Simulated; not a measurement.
# Al/BaSnO3/FeCo: conductance against the thickness of the layer, part 2 of 3

How fast does the current through Al/BaSnO3/FeCo fall with each added layer? The lower electrode is Al fcc(001) sqrt2 x sqrt2, the upper one FeCo B2(001) sqrt2 x sqrt2; the barrier is BaSnO3 perovskite(001) (SnO2 and BaO faces). In the first transport cell, after relaxation, the nearest pair of electrode and barrier is Al–O at 1.86 Å, along the normal, at the lower face and Co–O at 2.91 Å, along the normal, at the upper one. A cell of one octahedron a layer forbids their tilts. All share a net of side 4.19 Å, which strains the lower electrode by +3.7 %, the upper one by +4.3 % and the barrier by +0.0 %, against typed lattice constants near PBE's. The first steps treat the bulk electrodes alone.

PBE DFT, plane waves, PAW files (the session's first sound run).

So far. Step 4 (Relaxing the interfaces): The largest force component on a free atom ends at 0.032 eV/Å. The work functions of the outer faces are 4.25 and 3.96 eV. Step 5 (T(E) of the junction): At the Fermi level the transmission is 0.014 (up) and 0.039 (down), as a zone mean for one spin on this coarse mesh. At the Fermi level the layers of this cell's barrier hold from 0.017 to 0.14 states an eV and atom.

## 6. Conductance, atomic planes in the barrier 2, gap between the electrodes 7.23 Å

System of this step: Al/BaSnO3/FeCo. The cell holds 53 atoms: 22 Al, 3 O, 1 Sn, 1 Ba, 14 Co and 12 Fe. Its edges and angles: a = 4.190 Å, b = 4.190 Å, c = 56.893 Å, α = 90.0°, β = 90.0°, γ = 90.0°. Regions: left electrode, 22 atoms (22 Al); barrier, 5 atoms (3 O, 1 Sn and 1 Ba); right electrode, 26 atoms (14 Co and 12 Fe). Vacuum lies along c.

The conductance needs T(E) within ten thermal energies of the Fermi level, on steps under 1.5 kT, and a finer mesh (18×18), since the current can rest on few wavevectors.

input.yaml

```yaml
crystal:
  lattice:
    - [4.19, 0.0, 0.0]
    - [0.0, 4.19, 0.0]
    - [0.0, 0.0, 56.8932975945]
  atoms:
    - { symbol: Al, position: [0.0, 0.0, 0.12303734] }
    - { symbol: Al, position: [0.5, 0.5, 0.12303734] }
    - { symbol: Al, position: [0.5, 0.0, 0.1575661728] }
    - { symbol: Al, position: [0.0, 0.5, 0.1575661728] }
    - { symbol: Al, position: [0.0, 0.0, 0.1920950056] }
    - { symbol: Al, position: [0.5, 0.5, 0.1920950056] }
    - { symbol: Al, position: [0.5, 0.0, 0.2266238383] }
    - { symbol: Al, position: [0.0, 0.5, 0.2266238383] }
[... 41 atom lines left out ...]
    - { symbol: Fe, position: [0.5, 0.5, 0.853008889], spin: 2.4 }
    - { symbol: Fe, position: [0.0, 0.0, 0.853008889], spin: 2.4 }
    - { symbol: Co, position: [0.0, 0.5, 0.87696266], spin: 1.7 }
    - { symbol: Co, position: [0.5, 0.0, 0.87696266], spin: 1.7 }
magnetization:
  spin_polarized: true
kpoints:
  mp_grid: { grid: [6, 6, 1] }
scf:
  occupations: { method: fermi_dirac, width: 0.1 }
  max_iter: 150
hamiltonian:
  xc: pbe
output:
  transmission:
    kmesh: [18, 18]
    e_range: [-0.26, 0.27]
    de: 0.0375
    leads: [[8, 10], [39, 43]]
```

Started as:

```console
$ dft run input.yaml --threads 8 --pin off --max-ram 40960MiB --backend cuda --events-out ev --progress --plain --runs-dir out
```

It took 1.9 min on 1 × NVIDIA GB200 with 8 threads of Arm Neoverse V2, shared host; peak memory 2.4 GiB; 12 min of CPU time.

Numbers from this step:

Each spin. Table of transmission, zone mean by energy, zero at the Fermi level:

```csv
energy (eV),"transmission, up","transmission, down"
-0.260,0.0700,0.0220
-0.223,0.0620,0.0373
-0.185,0.0543,0.027
-0.147,0.0533,0.00852
-0.110,0.0486,0.00709
-0.072,0.0467,0.00683
-0.035,0.0411,0.0250
0.003,0.0418,0.0295
0.040,0.052,0.0990
0.077,0.0507,0.0517
0.115,0.0606,0.0515
0.152,0.0681,0.0450
0.190,0.0679,0.0567
0.228,0.0720,0.0894
0.265,0.0734,0.0873
```

Each spin. Table of open channels, zone mean by energy, zero at the Fermi level:

```csv
energy (eV),"lower lead, up","upper lead, up","lower lead, down","upper lead, down"
-0.260,3.41,2.27,3.41,0.880
-0.223,3.37,2.25,3.37,0.966
-0.185,3.40,2.20,3.40,1.12
-0.147,3.48,2.25,3.48,1.17
-0.110,3.46,2.17,3.46,1.48
-0.072,3.50,2.19,3.50,1.65
-0.035,3.47,2.13,3.47,2.00
0.003,3.42,2.19,3.42,2.11
0.040,3.42,2.22,3.42,2.43
0.077,3.42,2.22,3.42,2.61
0.115,3.38,2.25,3.38,2.94
0.152,3.37,2.29,3.37,3.32
0.190,3.34,2.37,3.34,3.72
0.228,3.39,2.37,3.39,4.39
0.265,3.45,2.44,3.45,4.54
```

Transmission over k1 and k2. At 0.0025 eV from the Fermi level, spin up.

Ten even steps from '0' (0.001) to '9' (0.185):
```
443100000100000134
333214531013541233
112375433033457321
001700005650000710
004500001110000540
005400100000100450
003300003330000330
001351034543015310
010061035953016001
001351034543015310
003300003330000330
005400100000100450
004500001110000540
001700005650000710
112375433033457321
333214531013541233
443100000100000134
443100000000000134
```
Columns: k1 (b1) from -0.5 to 0.444; rows upwards: k2 (b2) from -0.5 to 0.444.

Transmission over k1 and k2. At 0.0025 eV from the Fermi level, spin dn; zeros and values more than six decades under the largest are shown at that floor.

log10 of the mean of each cell. Values, 12 rows by 16 columns:
```
-1.0 -1.2 -1.8 -2.7 -2.7 -2.9 -3.2 -1.8 -1.7 -1.9 -3.2 -2.8 -2.7 -2.7 -1.8 -1.2
-1.9 -2.0 -2.4 -2.5 -2.7 -3.1 -3.8 -2.6 -1.9 -2.7 -3.8 -3.0 -2.6 -2.5 -2.4 -2.0
-2.9 -2.8 -2.6 -2.9 -3.4 -4.8 -1.7 -1.5 -2.3 -1.5 -1.8 -4.7 -3.4 -2.8 -2.5 -2.8
-3.1 -2.9 -2.9 -3.6 -5.0 -2.1 -0.5 -1.0 -2.0 -0.9 -0.5 -2.2 -4.9 -3.5 -2.9 -3.0
-1.9 -2.2 -2.8 -3.5 -1.3 -0.5 -0.8 -1.8 -2.5 -1.6 -0.7 -0.6 -1.4 -3.5 -2.8 -2.1
-1.8 -1.7 -1.8 -2.6 -1.7 -1.7 -2.2 -2.4 -2.7 -2.4 -2.2 -1.6 -1.8 -2.5 -1.8 -1.7
-1.6 -1.9 -2.6 -3.3 -1.3 -0.7 -1.0 -2.0 -2.5 -1.8 -1.0 -0.8 -1.4 -3.2 -2.5 -1.9
-2.8 -3.2 -3.5 -4.2 -1.9 -0.8 -0.4 -1.1 -2.3 -0.9 -0.4 -0.9 -2.0 -4.1 -3.4 -3.1
-2.9 -2.7 -2.5 -3.0 -3.7 -5.1 -1.4 -1.2 -2.0 -1.2 -1.5 -5.0 -3.6 -3.0 -2.5 -2.8
-2.6 -2.7 -2.6 -2.5 -2.9 -3.5 -4.3 -3.1 -2.4 -3.1 -4.2 -3.5 -2.9 -2.5 -2.6 -2.7
-1.2 -1.4 -2.0 -2.7 -2.5 -2.8 -3.3 -2.0 -1.6 -2.1 -3.3 -2.8 -2.6 -2.7 -1.9 -1.3
-0.9 -1.0 -1.7 -2.6 -2.9 -3.1 -2.7 -1.6 -1.9 -1.6 -2.7 -3.1 -2.9 -2.6 -1.6 -1.0
```
Columns: k1 (b1) from -0.5 to 0.444; rows upwards: k2 (b2) from -0.5 to 0.444.

G = 1.8e13 S/m² (1/G = 0.0565 Ω µm²). The largest error estimate is 74 %, from the leads' potential steps. In the worse lead the potential repeats within 29 meV, which the program flags as too much for a lead, so G carries that doubt. By hand, Landauer's formula with T at one energy: G = (e²/h) ΣT / A = 3.874e-5 S × 0.0713 / 17.56 Å² = 1.6e13 S/m², with T summed over both spins. The printed value averages T over the Fermi window and is 1.1 times this.

## 7. Conductance, 58 atoms

System of this step: Al/BaSnO3/FeCo. The cell holds 58 atoms: 22 Al, 6 O, 2 Sn, 2 Ba, 14 Co and 12 Fe. Its edges and angles: a = 4.190 Å, b = 4.190 Å, c = 61.078 Å, α = 90.0°, β = 90.0°, γ = 90.0°. Regions: left electrode, 22 atoms (22 Al); barrier, 10 atoms (6 O, 2 Sn and 2 Ba); right electrode, 26 atoms (14 Co and 12 Fe). Vacuum lies along c.

Barrier layers are added or taken out in the middle, and the relaxed faces stay.

input.yaml

```yaml
crystal:
  lattice:
    - [4.19, 0.0, 0.0]
    - [0.0, 4.19, 0.0]
    - [0.0, 0.0, 61.0781602291]
  atoms:
    - { symbol: Al, position: [0.0, 0.0, 0.1146072503] }
    - { symbol: Al, position: [0.5, 0.5, 0.1146072503] }
    - { symbol: Al, position: [0.5, 0.0, 0.1467702879] }
    - { symbol: Al, position: [0.0, 0.5, 0.1467702879] }
    - { symbol: Al, position: [0.0, 0.0, 0.1789333254] }
    - { symbol: Al, position: [0.5, 0.5, 0.1789333254] }
    - { symbol: Al, position: [0.5, 0.0, 0.2110963629] }
    - { symbol: Al, position: [0.0, 0.5, 0.2110963629] }
[... 46 atom lines left out ...]
    - { symbol: Fe, position: [0.5, 0.5, 0.8630802075], spin: 2.4 }
    - { symbol: Fe, position: [0.0, 0.0, 0.8630802075], spin: 2.4 }
    - { symbol: Co, position: [0.0, 0.5, 0.8853927497], spin: 1.7 }
    - { symbol: Co, position: [0.5, 0.0, 0.8853927497], spin: 1.7 }
magnetization:
  spin_polarized: true
kpoints:
  mp_grid: { grid: [6, 6, 1] }
scf:
  occupations: { method: fermi_dirac, width: 0.1 }
  max_iter: 150
hamiltonian:
  xc: pbe
output:
  transmission:
    kmesh: [18, 18]
    e_range: [-0.26, 0.27]
    de: 0.0375
    leads: [[8, 10], [44, 48]]
```

It took 1.9 min on 1 × NVIDIA GB200 with 8 threads; peak memory 2.5 GiB.

This step gave:

```yaml
free_energy: -164709.8223 eV
fermi_energy: 8.497 eV
total_moment: 57.69 μB
absolute_moment: 61.47 μB
transmission_at_the_fermi_level_spin_up: 0.03285
transmission_at_the_fermi_level_spin_down: 0.02172
potential_step_in_the_lower_lead: 27.9 meV
junction_conductance: 1.09e13 S/m²
error_estimates_by_source_in_the_log_s_order: 0.9, 1.1, 33.2, 96.4, 73.2 %
resistance_area_product_beyond_the_leads: 0.09090 Ω um²
```

Each spin. Table of transmission, zone mean by energy, zero at the Fermi level:

| energy (eV) | transmission, up | transmission, down |
| --- | --- | --- |
| -0.260 | 0.0111 | 0.00759 |
| -0.223 | 0.00759 | 0.0338 |
| -0.185 | 0.00484 | 0.0300 |
| -0.147 | 0.00418 | 0.00836 |
| -0.110 | 0.00276 | 0.00391 |
| -0.072 | 0.00302 | 0.00308 |
| -0.035 | 0.00317 | 0.00558 |
| 0.003 | 0.0328 | 0.0217 |
| 0.040 | 0.0497 | 0.0332 |
| 0.077 | 0.0576 | 0.0411 |
| 0.115 | 0.0765 | 0.0341 |
| 0.152 | 0.0778 | 0.0291 |
| 0.190 | 0.0821 | 0.0447 |
| 0.228 | 0.0856 | 0.0301 |
| 0.265 | 0.0828 | 0.0532 |

Each spin. Open channels, zone mean against energy, zero at the Fermi level:

```csv
energy (eV),"lower lead, up","upper lead, up","lower lead, down","upper lead, down"
-0.260,3.41,2.27,3.41,0.880
-0.223,3.37,2.25,3.37,0.966
-0.185,3.40,2.20,3.40,1.10
-0.147,3.48,2.25,3.48,1.17
-0.110,3.46,2.17,3.46,1.45
-0.072,3.50,2.19,3.50,1.65
-0.035,3.47,2.13,3.47,2.00
0.003,3.42,2.19,3.42,2.11
0.040,3.42,2.22,3.42,2.43
0.077,3.42,2.22,3.42,2.61
0.115,3.38,2.25,3.38,2.94
0.152,3.37,2.29,3.37,3.32
0.190,3.34,2.37,3.34,3.72
0.228,3.39,2.37,3.39,4.39
0.265,3.45,2.44,3.45,4.54
```

Transmission over k1 and k2. At 0.0025 eV from the Fermi level, spin up; zeros and values more than six decades under the largest are shown at that floor.

log10 of the mean of each cell. Values, 12 rows by 16 columns:
```
-2.7 -2.8 -2.9 -3.3 -2.9 -3.1 -3.9 -4.6 -4.6 -4.5 -3.8 -3.0 -3.0 -3.2 -2.9 -2.7
-3.1 -3.0 -2.8 -2.4 -2.4 -3.0 -3.5 -3.2 -3.8 -3.2 -3.5 -2.9 -2.4 -2.4 -2.8 -3.1
-3.9 -3.2 -2.5 -2.5 -3.7 -3.1 -2.5 -2.0 -1.8 -2.0 -2.5 -3.1 -3.8 -2.4 -2.5 -3.4
-4.5 -3.2 -2.8 -3.6 -2.9 -2.3 -1.7 -2.0 -2.0 -1.9 -1.7 -2.4 -3.0 -3.6 -2.7 -3.5
-5.0 -4.2 -3.6 -2.6 -2.1 -1.7 -1.1 -0.5 -0.3 -0.5 -1.1 -1.7 -2.2 -2.7 -3.7 -4.2
-5.6 -4.7 -3.8 -2.1 -1.9 -2.0 -0.6 -0.1 -0.3 -0.2 -0.7 -2.0 -1.9 -2.2 -3.9 -4.9
-5.2 -4.4 -3.5 -2.3 -2.0 -1.8 -0.8 -0.3 -0.2 -0.4 -0.9 -1.9 -2.0 -2.4 -3.7 -4.5
-4.9 -3.8 -3.4 -3.5 -2.5 -1.9 -1.6 -1.1 -0.9 -1.1 -1.6 -2.0 -2.6 -3.5 -3.4 -3.9
-4.0 -3.0 -2.4 -2.7 -3.6 -2.9 -2.2 -2.0 -2.0 -2.0 -2.3 -2.9 -3.7 -2.6 -2.4 -3.3
-3.5 -3.3 -2.6 -2.3 -2.5 -3.6 -3.4 -2.3 -2.2 -2.4 -3.4 -3.5 -2.5 -2.3 -2.8 -3.3
-2.8 -2.8 -2.9 -3.2 -2.6 -2.8 -3.8 -4.4 -4.5 -4.4 -3.7 -2.7 -2.7 -3.2 -2.9 -2.8
-2.6 -2.7 -3.0 -3.5 -3.9 -4.4 -4.5 -5.1 -5.4 -5.0 -4.5 -4.4 -3.9 -3.4 -3.0 -2.7
```
Columns: k1 (b1) from -0.5 to 0.444; rows upwards: k2 (b2) from -0.5 to 0.444.

Transmission over k1 and k2. At 0.0025 eV from the Fermi level, spin dn; zeros and values more than six decades under the largest are shown at that floor.

log10 of the mean of each cell; the least values stand at a floor. Values, 12 rows by 16 columns:
```
-2.6 -2.8 -3.5 -4.4 -4.3 -4.6 -4.9 -4.5 -3.8 -4.5 -4.9 -4.5 -4.4 -4.4 -3.4 -2.7
-3.5 -3.7 -4.2 -4.1 -3.9 -4.4 -4.6 -4.3 -4.3 -4.3 -4.6 -4.3 -3.9 -4.1 -4.2 -3.6
-4.7 -4.5 -4.0 -4.0 -4.7 -6.1 -2.6 -1.9 -2.8 -2.0 -2.7 -6.0 -4.7 -3.9 -4.0 -4.5
-5.3 -4.7 -4.3 -4.8 -6.2 -2.5 -0.7 -1.1 -2.2 -1.0 -0.7 -2.6 -6.2 -4.8 -4.3 -4.9
-4.8 -4.7 -4.4 -4.7 -2.0 -0.7 -0.4 -1.2 -1.8 -1.0 -0.4 -0.8 -2.1 -4.6 -4.4 -4.7
-4.6 -3.9 -4.1 -4.7 -2.1 -1.8 -2.0 -1.5 -1.9 -1.5 -1.9 -1.8 -2.2 -4.7 -4.1 -3.9
-4.6 -4.6 -4.3 -4.6 -1.8 -0.9 -0.7 -1.3 -1.6 -1.1 -0.7 -1.0 -1.9 -4.5 -4.3 -4.6
-5.4 -5.1 -4.8 -4.9 -2.7 -1.0 -0.4 -1.0 -2.2 -0.9 -0.4 -1.1 -2.8 -4.9 -4.8 -5.2
-4.8 -4.4 -3.9 -4.2 -5.0 -6.2 -2.3 -1.6 -2.5 -1.7 -2.4 -6.2 -4.9 -4.1 -3.9 -4.5
-4.3 -4.4 -4.3 -3.9 -4.0 -4.8 -4.7 -4.5 -4.7 -4.5 -4.8 -4.7 -4.0 -3.9 -4.3 -4.4
-2.7 -2.9 -3.6 -4.5 -4.1 -4.4 -4.8 -4.3 -3.9 -4.4 -4.8 -4.2 -4.2 -4.4 -3.6 -2.9
-2.4 -2.5 -3.2 -4.3 -4.8 -5.3 -5.2 -4.5 -4.2 -4.6 -5.2 -5.2 -4.7 -4.3 -3.2 -2.5
```
Columns: k1 (b1) from -0.5 to 0.444; rows upwards: k2 (b2) from -0.5 to 0.444.

G = 1.1e13 S/m² (1/G = 0.0918 Ω µm²), 0.62 times the step before of this kind, a change inside the error estimates. The largest error estimate is 96 %, from the leads' potential steps. In the worse lead the potential repeats within 28 meV, which the program flags as too much for a lead, so G carries that doubt.

## 8. Conductance, atomic planes in the barrier 6, gap between the electrodes 15.6 Å

System of this step: Al/BaSnO3/FeCo. The cell holds 63 atoms: 22 Al, 9 O, 3 Sn, 3 Ba, 14 Co and 12 Fe. Its edges and angles: a = 4.190 Å, b = 4.190 Å, c = 65.263 Å, α = 90.0°, β = 90.0°, γ = 90.0°. Regions: left electrode, 22 atoms (22 Al); barrier, 15 atoms (9 O, 3 Sn and 3 Ba); right electrode, 26 atoms (14 Co and 12 Fe). Vacuum lies along c.

input.yaml

```yaml
crystal:
  lattice:
    - [4.19, 0.0, 0.0]
    - [0.0, 4.19, 0.0]
    - [0.0, 0.0, 65.2630228637]
  atoms:
    - { symbol: Al, position: [0.0, 0.0, 0.1072582864] }
    - { symbol: Al, position: [0.5, 0.5, 0.1072582864] }
    - { symbol: Al, position: [0.5, 0.0, 0.1373589326] }
    - { symbol: Al, position: [0.0, 0.5, 0.1373589326] }
    - { symbol: Al, position: [0.0, 0.0, 0.1674595788] }
    - { symbol: Al, position: [0.5, 0.5, 0.1674595788] }
    - { symbol: Al, position: [0.5, 0.0, 0.1975602249] }
    - { symbol: Al, position: [0.0, 0.5, 0.1975602249] }
[... 51 atom lines left out ...]
    - { symbol: Fe, position: [0.5, 0.5, 0.8718599192], spin: 2.4 }
    - { symbol: Fe, position: [0.0, 0.0, 0.8718599192], spin: 2.4 }
    - { symbol: Co, position: [0.0, 0.5, 0.8927417136], spin: 1.7 }
    - { symbol: Co, position: [0.5, 0.0, 0.8927417136], spin: 1.7 }
magnetization:
  spin_polarized: true
kpoints:
  mp_grid: { grid: [6, 6, 1] }
scf:
  occupations: { method: fermi_dirac, width: 0.1 }
  max_iter: 150
hamiltonian:
  xc: pbe
output:
  transmission:
    kmesh: [18, 18]
    e_range: [-0.26, 0.27]
    de: 0.0375
    leads: [[8, 10], [49, 53]]
```

Wall time 1.9 min (1 × NVIDIA GB200 with 8 threads); peak memory 2.5 GiB.

G = 5.7e12 S/m² (1/G = 0.174 Ω µm²), 0.53 times the step before of this kind, a change inside the error estimates. The largest error estimate is 95 %, from the leads' potential steps. In the worse lead the potential repeats within 28 meV, which the program flags as too much for a lead, so G carries that doubt.

## 9. Side by side

Times are for 1 × NVIDIA GB200 with 8 threads of Arm Neoverse V2, shared host. Results by setting:

| no. | gap between the electrodes (Å) | junction conductance (S/m²) | resistance-area product beyond the leads (Ω um²) | time | memory (GiB) |
| --- | --- | --- | --- | --- | --- |
| 1 | 7.23 | 1.77e13 | 0.05568 | 1.9 min | 2.4 |
| 2 | 11.41 | 1.09e13 | 0.09090 | 1.9 min | 2.5 |
| 3 | 15.6 | 5.75e12 | 0.1731 | 1.9 min | 2.5 |

The runs together, line t_junction_0_up. The t_junction_0_up by energy, zero at the Fermi level:

```
energy (eV)    7.23    11.41     15.6
     -0.260  0.0700   0.0111  0.00504
     -0.223  0.0620  0.00759  0.00252
     -0.185  0.0543  0.00484  0.00194
     -0.147  0.0533  0.00418  0.00241
     -0.110  0.0486  0.00276  0.00247
     -0.072  0.0467  0.00302  0.00233
     -0.035  0.0411  0.00317  0.00218
      0.003  0.0418   0.0328   0.0154
      0.040   0.052   0.0497   0.0362
      0.077  0.0507   0.0576   0.0401
      0.115  0.0606   0.0765   0.0418
      0.152  0.0681   0.0778   0.0488
      0.190  0.0679   0.0821   0.0546
      0.228  0.0720   0.0856   0.0576
      0.265  0.0734   0.0828   0.0567
```

## 10. Decay with thickness

This step: Fit of the logarithm of the conductance against the barrier's thickness, from PBE DFT, plane waves, PAW files.

No new run: the logarithm is fitted against the thickness.

This step gave:

```yaml
decay_constant_of_the_conductance: 0.13 Å⁻¹
r_m_s_misfit_of_ln_g: 0.04
```

From the end points alone, β = ln(1.77e+13 / 5.75e+12) / 8.37 Å = 1.12 / 8.37 Å = 0.13 Å⁻¹. One end point carries an error estimate of 95 %; a factor of 2.0 on it would move β by 0.08 Å⁻¹.

## 11. The same cell, other settings, 58 atoms

This step: PBE DFT, plane waves, PAW files; ballistic transmission by layer matching between semi-infinite leads; changed: output.transmission.leads = null, output.transmission.kmesh = [4, 4].

System of this step: Al/BaSnO3/FeCo. The cell holds 58 atoms: 22 Al, 6 O, 2 Sn, 2 Ba, 14 Co and 12 Fe. Cell: a = 4.190 Å, b = 4.190 Å, c = 61.078 Å, α = 90.0°, β = 90.0°, γ = 90.0°. Regions: left electrode, 22 atoms (22 Al); barrier, 10 atoms (6 O, 2 Sn and 2 Ba); right electrode, 26 atoms (14 Co and 12 Fe). Vacuum lies along c.

This run repeats an earlier one, its twin (the spectrum run, 4 atomic planes between the electrodes), with two settings changed (output.transmission.kmesh, output.transmission.leads; files written aside). It is meant to test whether the mesh across the current is converged and whether the program finds a usable lead, or takes the one named. Where the input is shown as a difference, that is against the step before, not the twin.

input.yaml

```yaml
crystal:
  lattice:
    - [4.19, 0.0, 0.0]
    - [0.0, 4.19, 0.0]
    - [0.0, 0.0, 61.0781602291]
  atoms:
    - { symbol: Al, position: [0.0, 0.0, 0.1146072503] }
    - { symbol: Al, position: [0.5, 0.5, 0.1146072503] }
    - { symbol: Al, position: [0.5, 0.0, 0.1467702879] }
    - { symbol: Al, position: [0.0, 0.5, 0.1467702879] }
    - { symbol: Al, position: [0.0, 0.0, 0.1789333254] }
    - { symbol: Al, position: [0.5, 0.5, 0.1789333254] }
    - { symbol: Al, position: [0.5, 0.0, 0.2110963629] }
    - { symbol: Al, position: [0.0, 0.5, 0.2110963629] }
[... 46 atom lines left out ...]
    - { symbol: Fe, position: [0.5, 0.5, 0.8630802075], spin: 2.4 }
    - { symbol: Fe, position: [0.0, 0.0, 0.8630802075], spin: 2.4 }
    - { symbol: Co, position: [0.0, 0.5, 0.8853927497], spin: 1.7 }
    - { symbol: Co, position: [0.5, 0.0, 0.8853927497], spin: 1.7 }
magnetization:
  spin_polarized: true
kpoints:
  mp_grid: { grid: [6, 6, 1] }
scf:
  occupations: { method: fermi_dirac, width: 0.1 }
  max_iter: 150
hamiltonian:
  xc: pbe
output:
  transmission: { kmesh: [4, 4], e_range: [-2, 3], de: 0.1 }
  dos: { projected: true, e_range: [-6, 5], de: 0.05 }
  write_potential: true
  write_density: true
  volumetric_format: npy
```

Wall time 38 s (1 × NVIDIA GB200 with 8 threads); peak memory 5.6 GiB; 3.7 min of CPU time.

Residual by cycle:

cycle, log10 residual and a bar from the least value:
```
        1        2.7 ##############################
        2        1.7 ###########################
        4        1.8 ###########################
        5       -0.2 #####################
        7       -1.2 ##################
        8       -1.4 #################
       10       -3.4 ###########
       11       -4.3 ########
       13       -5.6 #####
       14       -5.6 ####
       16       -6.6 #
       17       -7.1
```

The run finished with changed settings (output.transmission.leads = null and output.transmission.kmesh = [4, 4]); it serves as a test.

The transmission at the Fermi level, both spins, is 0.0140 against 0.0534 in the twin: a change of -74 %, at 0.70 times the CPU time.

Side by side:

```csv
quantity,this run,sound run,difference
"transmission at the Fermi level, spin up",0.013742,0.014046,-3.0e-4
"transmission at the Fermi level, spin down",2.407e-4,0.039371,-0.0391
```

One result that differs is the transmission at the Fermi level, spin down, 2.4e-4 against 0.0394.

(Continued in part 3 of 3.)

[Logs are printed without paths, hosts, clocks, repeated set-up lines and the standing remarks that a program may print on its own settings, such as how far it seeks lower states.]

[Hosts, paths, dates, database ids (printed as entryN), source tags and the programs' standing remarks are cut or masked in the printed files.]
